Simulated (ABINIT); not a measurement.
# Beyond one shot: Si3N4 (Fd-3m), part 2 of 3

How far does self-consistency move the gap of Si3N4 (Fd-3m)?

ABINIT 10.8.3; PBE and many-body steps on it, plane waves. Known limits of the many-body steps: not at the basis limit.

So far. Step 4 (G0W0): The gap on the mesh goes from 3.40 eV to 4.34 eV, a correction of +0.94 eV. Step 5 (evGW0, cycle 1): Against G0W0 in ABINIT (4×4×4 mesh, 110 bands, screening to 106.1 eV, Godby-Needs plasmon pole), the gap moves by +0.167 eV. This first cycle still uses the starting levels; it takes the full correction, at all points of the mesh, and its linearised value is 4.339 eV.

### Step 6. evGW0, cycle 2

Level of this step: evGW0 on PBE, plane waves, norm-conserving pseudopotentials (ABINIT).

The corrected levels of the last cycle go back in.

Contents of run.abi:

```
acell 3*1.0 Angstrom
rprim 
  -0.000000000000 3.893718000000 3.893718000000
  3.893718000000 0.000000000000 3.893718000000
  3.893718000000 3.893718000000 -0.000000000000
ntypat 2
znucl 14 7
natom 14
typat 1 1 1 1 1 1 2 2 2 2 2 2 2 2
xred 
  0.125000000000 0.125000000000 0.625000000000
  0.125000000000 0.625000000000 0.125000000000
  0.625000000000 0.125000000000 0.125000000000
  0.125000000000 0.125000000000 0.125000000000
  0.750000000000 0.750000000000 0.750000000000
  0.500000000000 0.500000000000 0.500000000000
  0.367563000000 0.367563000000 0.367563000000
  0.352689000000 0.882437000000 0.882437000000
  0.882437000000 0.882437000000 0.352689000000
  0.882437000000 0.352689000000 0.882437000000
  0.367563000000 0.367563000000 0.897311000000
  0.367563000000 0.897311000000 0.367563000000
  0.882437000000 0.882437000000 0.882437000000
  0.897311000000 0.367563000000 0.367563000000
pp_dirpath "pseudos"
pseudos "Si.upf, N.upf"
ecut 36
ngkpt 4 4 4
nshiftk 1
shiftk 0 0 0
kptopt 1
chksymbreak 0
istwfk *1
occopt 1
irdwfk 1
optdriver 4
nband 110
gwcalctyp 10
ecutsigx 36
symsigma 1
nkptgw 8
kptgw 
  0.0000000000 0.0000000000 0.0000000000
  0.2500000000 0.0000000000 0.0000000000
  0.5000000000 0.0000000000 0.0000000000
  0.2500000000 0.2500000000 0.0000000000
  0.5000000000 0.2500000000 0.0000000000
  -0.2500000000 0.2500000000 0.0000000000
  0.5000000000 0.5000000000 0.0000000000
  -0.2500000000 0.5000000000 0.2500000000
bdgw 
  9 46
  9 46
  9 46
  9 46
  9 46
  9 46
  9 46
  9 46
ecuteps 3.9
irdscr 1
ppmodel 1
irdqps 1
indata_prefix "in"
outdata_prefix "out"
tmpdata_prefix "tmp"
```

On the command line:

```console
> OMP_NUM_THREADS=1 mpirun -n 8 abinit run.abi > log
```

The log of the run:

```text
.Version 10.8.3 of ABINIT. v10.8.2 released Aug 2026.

 Symmetries : space group Fd -3 m (#227); Bravais cF (face-center cubic)
[... echo of the input left out ...]
== DATASET  1 ==================================================================
-   mpi_nproc: 8, omp_nthreads: 1 (-1 if OMP is not activated)

--- !DatasetInfo
iteration_state: {dtset: 1, }
dimensions: {natom: 14, nkpt: 8, mband: 110, nsppol: 1, nspinor: 1, nspden: 1, mpw: 8242, }
cutoff_energies: {ecut:  36.0, pawecutdg:  -1.0, }
[...]
.  kptgw no:  3; Maximum DeltaE = (  -0.121  -0.000) for band index: 38
[...]
.  kptgw no:  7; Maximum DeltaE = (  -0.146   0.000) for band index: 37
.  kptgw no:  8; Maximum DeltaE = (  -0.121  -0.000) for band index: 35

== END DATASET(S) ==============================================================
================================================================================

 -outvars: echo values of variables after computation  --------
           etotal      0.0000000000E+00
            nband         110
             nkpt           8
          spgroup         227
 [... the other variables as echoed above ...]

 Calculation completed.
```

It took 7.3 min on 8 MPI ranks of Intel Xeon Platinum 8488C (Sapphire Rapids), shared host; peak memory 12 GiB; 58 min of CPU time.

Numbers from this step:

```
quasiparticle gap on the mesh                         : 4.492 eV
gap of the density functional on the mesh             : 3.398 eV
k of the valence top                                  : -0.25, 0.25, 0
k of the conduction bottom                            : 0, 0, 0
least direct quasiparticle gap on the computed points : 4.540 eV
```

Against the cycle before, the gap moves by −0.014 eV.

### Step 7. evGW0, cycle 3

run.abi is that of step 6.

The log of the run:

```text
.Version 10.8.3 of ABINIT. v10.8.2 released Aug 2026.

 Symmetries : space group Fd -3 m (#227); Bravais cF (face-center cubic)
[... echo of the input left out ...]
== DATASET  1 ==================================================================
-   mpi_nproc: 8, omp_nthreads: 1 (-1 if OMP is not activated)

--- !DatasetInfo
iteration_state: {dtset: 1, }
dimensions: {natom: 14, nkpt: 8, mband: 110, nsppol: 1, nspinor: 1, nspden: 1, mpw: 8242, }
cutoff_energies: {ecut:  36.0, pawecutdg:  -1.0, }
[...]
.  kptgw no:  3; Maximum DeltaE = (   0.009  -0.000) for band index: 37
[...]
.  kptgw no:  7; Maximum DeltaE = (   0.014   0.000) for band index: 37
.  kptgw no:  8; Maximum DeltaE = (   0.010  -0.000) for band index: 35

== END DATASET(S) ==============================================================
================================================================================

 -outvars: echo values of variables after computation  --------
           etotal      0.0000000000E+00
            nband         110
             nkpt           8
          spgroup         227
 [... the other variables as echoed above ...]

 Calculation completed.
```

Wall time 7.3 min (8 MPI ranks); peak memory 12 GiB; 58 min of CPU time.

This step gave:

```yaml
quasiparticle_gap_on_the_mesh: 4.483 eV
gap_of_the_density_functional_on_the_mesh: 3.398 eV
k_of_the_valence_top: -0.25, 0.25, 0
k_of_the_conduction_bottom: 0, 0, 0
least_direct_quasiparticle_gap_on_the_computed_points: 4.531 eV
```

Against the cycle before, the gap moves by −0.009 eV.

### Step 8. Screening, 4×4×4 mesh, 110 bands, screening to 106.1 eV

This step: RPA screening on PBE, plane waves, norm-conserving pseudopotentials.

Edit run.abi of step 7 so:

```diff
@@ -35,30 +35,13 @@
 irdwfk 1
-optdriver 4
+optdriver 3
 nband 110
+ecuteps 3.9
+inclvkb 2
+awtr 1
+symchi 1
 gwcalctyp 10
-ecutsigx 36
-symsigma 1
-nkptgw 8
-kptgw 
-  0.0000000000 0.0000000000 0.0000000000
-  0.2500000000 0.0000000000 0.0000000000
-  0.5000000000 0.0000000000 0.0000000000
-  0.2500000000 0.2500000000 0.0000000000
-  0.5000000000 0.2500000000 0.0000000000
-  -0.2500000000 0.2500000000 0.0000000000
-  0.5000000000 0.5000000000 0.0000000000
-  -0.2500000000 0.5000000000 0.2500000000
-bdgw 
-  9 46
-  9 46
-  9 46
-  9 46
-  9 46
-  9 46
-  9 46
-  9 46
-ecuteps 3.9
-irdscr 1
-ppmodel 1
-irdqps 1
+mbpt_sciss 1.315 eV
+nqptdm 1
+qptdm 
+  0 0 0
 indata_prefix "in"
```

The log of the run:

```text
.Version 10.8.3 of ABINIT. v10.8.2 released Aug 2026.

 Symmetries : space group Fd -3 m (#227); Bravais cF (face-center cubic)
[... echo of the input left out ...]
== DATASET  1 ==================================================================
-   mpi_nproc: 8, omp_nthreads: 1 (-1 if OMP is not activated)

--- !DatasetInfo
iteration_state: {dtset: 1, }
dimensions: {natom: 14, nkpt: 8, mband: 110, nsppol: 1, nspinor: 1, nspden: 1, mpw: 8242, }
cutoff_energies: {ecut:  36.0, pawecutdg:  -1.0, }
electrons: {nelect:   6.40000000E+01, charge:   0.00000000E+00, occopt:   1.00000000E+00, tsmear:   1.00000000E-02, }

 SCREENING: Calculation of the susceptibility and dielectric matrices

 Based on a program developped by R.W. Godby, V. Olevano, G. Onida, and L. Reining.
 Incorporated in ABINIT by V. Olevano, G.-M. Rignanese, and M. Torrent.
.Using double precision arithmetic ; gwpc =  8

[... cell and pseudopotentials left out ...]
--------------------------------------------------------------------------------

 ==== K-mesh for the wavefunctions ====
 Number of points in the irreducible wedge :     8
[... list of points left out ...]
 Together with 48 symmetry operations and time-reversal symmetry
 yields    64 points in the full Brillouin Zone.

 ==== Q-mesh for the screening function ====
 Number of points in the irreducible wedge :     8
[... list of points left out ...]
 Together with 48 symmetry operations and time-reversal symmetry
 yields    64 points in the full Brillouin Zone.

 setmesh: FFT mesh size selected  =    40x   40x   40
          total number of points  =        64000

 vcoul_init : cutoff-mode = AUXILIARY_FUNCTION
 q-points for optical limit:   1
     1)      0.000010    0.000020    0.000030

 Dielectric matrix will be calculated only for some
 selected q points provided by the user through the input variables
 nqptdm and qptdm

- screening: taking advantage of time-reversal symmetry
- Maximum band index for partially occupied states nbvw = 32
- Remaining bands to be divided among processors   nbcw = 78
- Number of bands treated by each node ~9

 rdqps: reading QP wavefunctions of the previous step
        looking for file in_QPS
 file not found, 1st iteration initialized with KS eigenelements

 screening : performing a first self-consistency
 update of the energies in W by a scissor operator
 applying a scissor operator of [eV] :   1.315

 Number of electrons calculated from density =   64.0000; Expected =   64.0000
 average of density, n =  0.080327
 r_s =    1.4378
 omega_plasma =   27.3392 [eV]

 calculating chi0 at frequencies [eV] :
  1    0.000000E+00    0.000000E+00
  2    0.000000E+00    2.733918E+01

--------------------------------------------------------------------------------
  q-point number  1        q = ( 0.000000, 0.000000, 0.000000) [r.l.u.]
--------------------------------------------------------------------------------
[... chi0 elements left out ...]
 For q-point:  0.000010 0.000020 0.000030
  dielectric constant =   4.6047
  dielectric constant without local fields =   4.8770

  Average fulfillment of the sum rule on Im[epsilon] for q-point    1 :     49.47  [%]
[... wings left out ...]
== END DATASET(S) ==============================================================
================================================================================

 -outvars: echo values of variables after computation  --------
           etotal      0.0000000000E+00
            nband         110
             nkpt           8
          spgroup         227
 [... the other variables as echoed above ...]

 Calculation completed.
```

It took 37 s on 8 MPI ranks; peak memory 4.7 GiB.

Numbers from this step:

| Property | Result |
| --- | --- |
| ε∞ with local fields, on this mesh, along the program's q direction | 4.605 |
| the same without local fields | 4.877 |
| plasma frequency | 27.34 eV |
| plane waves in the screening matrix | 283 |

This screening uses the functional's bands under a rigid shift, the mean opening of the cycle before.

### Step 9. Screening, 4×4×4 mesh, 110 bands, screening to 106.1 eV

This step: RPA screening on PBE from quasiparticle energies, plane waves, norm-conserving pseudopotentials.

Edit run.abi of step 8 so:

```diff
@@ -41,7 +41,13 @@
 symchi 1
+irdqps 1
 gwcalctyp 10
-mbpt_sciss 1.315 eV
-nqptdm 1
+nqptdm 7
 qptdm 
-  0 0 0
+  0.2500000000 0.0000000000 0.0000000000
+  0.5000000000 0.0000000000 0.0000000000
+  0.2500000000 0.2500000000 0.0000000000
+  0.5000000000 0.2500000000 0.0000000000
+  -0.2500000000 0.2500000000 0.0000000000
+  0.5000000000 0.5000000000 0.0000000000
+  -0.2500000000 0.5000000000 0.2500000000
 indata_prefix "in"
```

Contents of mrgscr.stdin:

```
2
merged
q0_SCR
out_SCR
1
```

On the command line:

```console
> OMP_NUM_THREADS=1 mpirun -n 8 abinit run.abi > log; mrgscr < mrgscr.stdin
```

The log of the run:

```text
.Version 10.8.3 of ABINIT. v10.8.2 released Aug 2026.

 Symmetries : space group Fd -3 m (#227); Bravais cF (face-center cubic)
[... echo of the input left out ...]
== DATASET  1 ==================================================================
-   mpi_nproc: 8, omp_nthreads: 1 (-1 if OMP is not activated)

--- !DatasetInfo
iteration_state: {dtset: 1, }
dimensions: {natom: 14, nkpt: 8, mband: 110, nsppol: 1, nspinor: 1, nspden: 1, mpw: 8242, }
cutoff_energies: {ecut:  36.0, pawecutdg:  -1.0, }
[...]
q-point number  1        q = ( 0.250000, 0.000000, 0.000000) [r.l.u.]
--------------------------------------------------------------------------------
[... chi0 elements left out ...]
  Average fulfillment of the sum rule on Im[epsilon] for q-point    2 :     67.22  [%]

--------------------------------------------------------------------------------
  q-point number  2        q = ( 0.500000, 0.000000, 0.000000) [r.l.u.]
--------------------------------------------------------------------------------
[... chi0 elements left out ...]
  Average fulfillment of the sum rule on Im[epsilon] for q-point    3 :     58.71  [%]

 [... 5 further q-points ...]
```

Run time: 73 s. Hardware: 8 MPI ranks; peak memory 3.9 GiB.

Numbers from this step:

| Property | Result |
| --- | --- |
| plasma frequency | 27.34 eV |
| plane waves in the screening matrix | 283 |

This screening reads the quasiparticle levels of the cycle before.

### Step 10. evGW, cycle 1

This step: evGW on PBE, plane waves, norm-conserving pseudopotentials.

Edit run.abi of step 9 so:

```diff
@@ -35,12 +35,10 @@
 irdwfk 1
-optdriver 3
+optdriver 4
 nband 110
-ecuteps 3.9
-inclvkb 2
-awtr 1
-symchi 1
-irdqps 1
 gwcalctyp 10
-nqptdm 7
-qptdm 
+ecutsigx 36
+symsigma 1
+nkptgw 8
+kptgw 
+  0.0000000000 0.0000000000 0.0000000000
   0.2500000000 0.0000000000 0.0000000000
@@ -52,2 +50,15 @@
   -0.2500000000 0.5000000000 0.2500000000
+bdgw 
+  9 46
+  9 46
+  9 46
+  9 46
+  9 46
+  9 46
+  9 46
+  9 46
+ecuteps 3.9
+irdscr 1
+ppmodel 1
+irdqps 1
 indata_prefix "in"
```

On the command line:

```console
> OMP_NUM_THREADS=1 mpirun -n 8 abinit run.abi > log
```

The log of the run:

```text
.Version 10.8.3 of ABINIT. v10.8.2 released Aug 2026.

 Symmetries : space group Fd -3 m (#227); Bravais cF (face-center cubic)
[... echo of the input left out ...]
== DATASET  1 ==================================================================
-   mpi_nproc: 8, omp_nthreads: 1 (-1 if OMP is not activated)

--- !DatasetInfo
iteration_state: {dtset: 1, }
dimensions: {natom: 14, nkpt: 8, mband: 110, nsppol: 1, nspinor: 1, nspden: 1, mpw: 8242, }
cutoff_energies: {ecut:  36.0, pawecutdg:  -1.0, }
[...]
.  kptgw no:  3; Maximum DeltaE = (   0.107  -0.000) for band index:  1
[...]
.  kptgw no:  7; Maximum DeltaE = (   0.108   0.000) for band index:  5
.  kptgw no:  8; Maximum DeltaE = (   0.115  -0.000) for band index:  2

== END DATASET(S) ==============================================================
================================================================================

 -outvars: echo values of variables after computation  --------
           etotal      0.0000000000E+00
            nband         110
             nkpt           8
          spgroup         227
 [... the other variables as echoed above ...]

 Calculation completed.
```

The job ended after 7 min (8 MPI ranks; peak memory 12 GiB).

This step gave:

- quasiparticle gap on the mesh: 4.692 eV
- gap of the density functional on the mesh: 3.398 eV
- k of the valence top: -0.25, 0.25, 0
- k of the conduction bottom: 0, 0, 0
- least direct quasiparticle gap on the computed points: 4.740 eV

Against G0W0 in ABINIT (4×4×4 mesh, 110 bands, screening to 106.1 eV, Godby-Needs plasmon pole), the gap moves by +0.353 eV.

### Step 11. Screening, 4×4×4 mesh, 110 bands, screening to 106.1 eV

This step: RPA screening on PBE, plane waves, norm-conserving pseudopotentials.

Edit run.abi of step 10 so:

```diff
@@ -35,30 +35,13 @@
 irdwfk 1
-optdriver 4
+optdriver 3
 nband 110
+ecuteps 3.9
+inclvkb 2
+awtr 1
+symchi 1
 gwcalctyp 10
-ecutsigx 36
-symsigma 1
-nkptgw 8
-kptgw 
-  0.0000000000 0.0000000000 0.0000000000
-  0.2500000000 0.0000000000 0.0000000000
-  0.5000000000 0.0000000000 0.0000000000
-  0.2500000000 0.2500000000 0.0000000000
-  0.5000000000 0.2500000000 0.0000000000
-  -0.2500000000 0.2500000000 0.0000000000
-  0.5000000000 0.5000000000 0.0000000000
-  -0.2500000000 0.5000000000 0.2500000000
-bdgw 
-  9 46
-  9 46
-  9 46
-  9 46
-  9 46
-  9 46
-  9 46
-  9 46
-ecuteps 3.9
-irdscr 1
-ppmodel 1
-irdqps 1
+mbpt_sciss 1.543 eV
+nqptdm 1
+qptdm 
+  0 0 0
 indata_prefix "in"
```

The log of the run:

```text
.Version 10.8.3 of ABINIT. v10.8.2 released Aug 2026.

 Symmetries : space group Fd -3 m (#227); Bravais cF (face-center cubic)
[... echo of the input left out ...]
== DATASET  1 ==================================================================
-   mpi_nproc: 8, omp_nthreads: 1 (-1 if OMP is not activated)

--- !DatasetInfo
iteration_state: {dtset: 1, }
dimensions: {natom: 14, nkpt: 8, mband: 110, nsppol: 1, nspinor: 1, nspden: 1, mpw: 8242, }
cutoff_energies: {ecut:  36.0, pawecutdg:  -1.0, }
[...]
[... chi0 elements left out ...]
 For q-point:  0.000010 0.000020 0.000030
  dielectric constant =   4.5362
  dielectric constant without local fields =   4.8002

  Average fulfillment of the sum rule on Im[epsilon] for q-point    1 :     50.01  [%]
[... wings left out ...]
== END DATASET(S) ==============================================================
================================================================================

 -outvars: echo values of variables after computation  --------
           etotal      0.0000000000E+00
            nband         110
             nkpt           8
          spgroup         227
 [... the other variables as echoed above ...]

 Calculation completed.
```

Elapsed: 37 s, on 8 MPI ranks; peak memory 4.8 GiB.

Numbers from this step:

```
ε∞ with local fields, on this mesh, along the program's q direction : 4.536
the same without local fields                                       : 4.800
plasma frequency                                                    : 27.34 eV
plane waves in the screening matrix                                 : 283
```

This screening uses the functional's bands under a rigid shift, the mean opening of the cycle before.

### Step 12. Screening, 4×4×4 mesh, 110 bands, screening to 106.1 eV

This step: RPA screening on PBE from quasiparticle energies, plane waves, norm-conserving pseudopotentials.

Edit run.abi of step 11 so:

```diff
@@ -41,7 +41,13 @@
 symchi 1
+irdqps 1
 gwcalctyp 10
-mbpt_sciss 1.543 eV
-nqptdm 1
+nqptdm 7
 qptdm 
-  0 0 0
+  0.2500000000 0.0000000000 0.0000000000
+  0.5000000000 0.0000000000 0.0000000000
+  0.2500000000 0.2500000000 0.0000000000
+  0.5000000000 0.2500000000 0.0000000000
+  -0.2500000000 0.2500000000 0.0000000000
+  0.5000000000 0.5000000000 0.0000000000
+  -0.2500000000 0.5000000000 0.2500000000
 indata_prefix "in"
```

mrgscr.stdin is that of step 9.

On the command line:

```console
> OMP_NUM_THREADS=1 mpirun -n 8 abinit run.abi > log; mrgscr < mrgscr.stdin
```

The log of the run:

```text
.Version 10.8.3 of ABINIT. v10.8.2 released Aug 2026.

 Symmetries : space group Fd -3 m (#227); Bravais cF (face-center cubic)
[... echo of the input left out ...]
== DATASET  1 ==================================================================
-   mpi_nproc: 8, omp_nthreads: 1 (-1 if OMP is not activated)

--- !DatasetInfo
iteration_state: {dtset: 1, }
dimensions: {natom: 14, nkpt: 8, mband: 110, nsppol: 1, nspinor: 1, nspden: 1, mpw: 8242, }
cutoff_energies: {ecut:  36.0, pawecutdg:  -1.0, }
[...]
q-point number  1        q = ( 0.250000, 0.000000, 0.000000) [r.l.u.]
--------------------------------------------------------------------------------
[... chi0 elements left out ...]
  Average fulfillment of the sum rule on Im[epsilon] for q-point    2 :     68.09  [%]

--------------------------------------------------------------------------------
  q-point number  2        q = ( 0.500000, 0.000000, 0.000000) [r.l.u.]
--------------------------------------------------------------------------------
[... chi0 elements left out ...]
  Average fulfillment of the sum rule on Im[epsilon] for q-point    3 :     59.34  [%]

 [... 5 further q-points ...]
```

Run time: 76 s. Hardware: 8 MPI ranks; peak memory 3.9 GiB; 10 min of CPU time.

This step gave:

```yaml
plasma_frequency: 27.34 eV
plane_waves_in_the_screening_matrix: 283
```

This screening reads the quasiparticle levels of the cycle before.

### Step 13. evGW, cycle 2

This step: evGW on PBE, plane waves, norm-conserving pseudopotentials.

Edit run.abi of step 12 so:

```diff
@@ -35,12 +35,10 @@
 irdwfk 1
-optdriver 3
+optdriver 4
 nband 110
-ecuteps 3.9
-inclvkb 2
-awtr 1
-symchi 1
-irdqps 1
 gwcalctyp 10
-nqptdm 7
-qptdm 
+ecutsigx 36
+symsigma 1
+nkptgw 8
+kptgw 
+  0.0000000000 0.0000000000 0.0000000000
   0.2500000000 0.0000000000 0.0000000000
@@ -52,2 +50,15 @@
   -0.2500000000 0.5000000000 0.2500000000
+bdgw 
+  9 46
+  9 46
+  9 46
+  9 46
+  9 46
+  9 46
+  9 46
+  9 46
+ecuteps 3.9
+irdscr 1
+ppmodel 1
+irdqps 1
 indata_prefix "in"
```

On the command line:

```console
> OMP_NUM_THREADS=1 mpirun -n 8 abinit run.abi > log
```

The log of the run:

```text
.Version 10.8.3 of ABINIT. v10.8.2 released Aug 2026.

 Symmetries : space group Fd -3 m (#227); Bravais cF (face-center cubic)
[... echo of the input left out ...]
== DATASET  1 ==================================================================
-   mpi_nproc: 8, omp_nthreads: 1 (-1 if OMP is not activated)

--- !DatasetInfo
iteration_state: {dtset: 1, }
dimensions: {natom: 14, nkpt: 8, mband: 110, nsppol: 1, nspinor: 1, nspden: 1, mpw: 8242, }
cutoff_energies: {ecut:  36.0, pawecutdg:  -1.0, }
[...]
.  kptgw no:  3; Maximum DeltaE = (   0.004  -0.000) for band index:  7
[...]
.  kptgw no:  7; Maximum DeltaE = (  -0.011   0.000) for band index: 11
.  kptgw no:  8; Maximum DeltaE = (   0.004  -0.002) for band index:  7

== END DATASET(S) ==============================================================
================================================================================

 -outvars: echo values of variables after computation  --------
           etotal      0.0000000000E+00
            nband         110
             nkpt           8
          spgroup         227
 [... the other variables as echoed above ...]

 Calculation completed.
```

Run time: 6.9 min. Hardware: 8 MPI ranks; peak memory 12 GiB.

This step gave:

- quasiparticle gap on the mesh: 4.712 eV
- gap of the density functional on the mesh: 3.398 eV
- k of the valence top: -0.25, 0.25, 0
- k of the conduction bottom: 0, 0, 0
- least direct quasiparticle gap on the computed points: 4.76 eV

Against the cycle before, the gap moves by +0.020 eV.

(Continued in part 3 of 3.)

[Paths, hosts, dates, memory and timing lines, banners, echoed tables and standing remarks are left out of the program output.]

[Logs are printed without paths, hosts, clocks, repeated set-up lines and the standing remarks that a program may print on its own settings, such as how far it seeks lower states.]

[Runs of the session that timed out or met a known fault of the program may be left out.]

[Hosts, paths, dates, database ids (printed as entryN), source tags and the programs' standing remarks are cut or masked in the printed files.]

[G0W0 gaps are taken among the corrected bands and points alone; a level outside them can change the order at an edge.]

[Where the unnamed code stands beside ABINIT at settings called matched, ABINIT's density can come from a denser mesh and the files from another edition; pairs whose starting gaps differed by over 0.03 eV were left out, so agreement reads better than it is.]
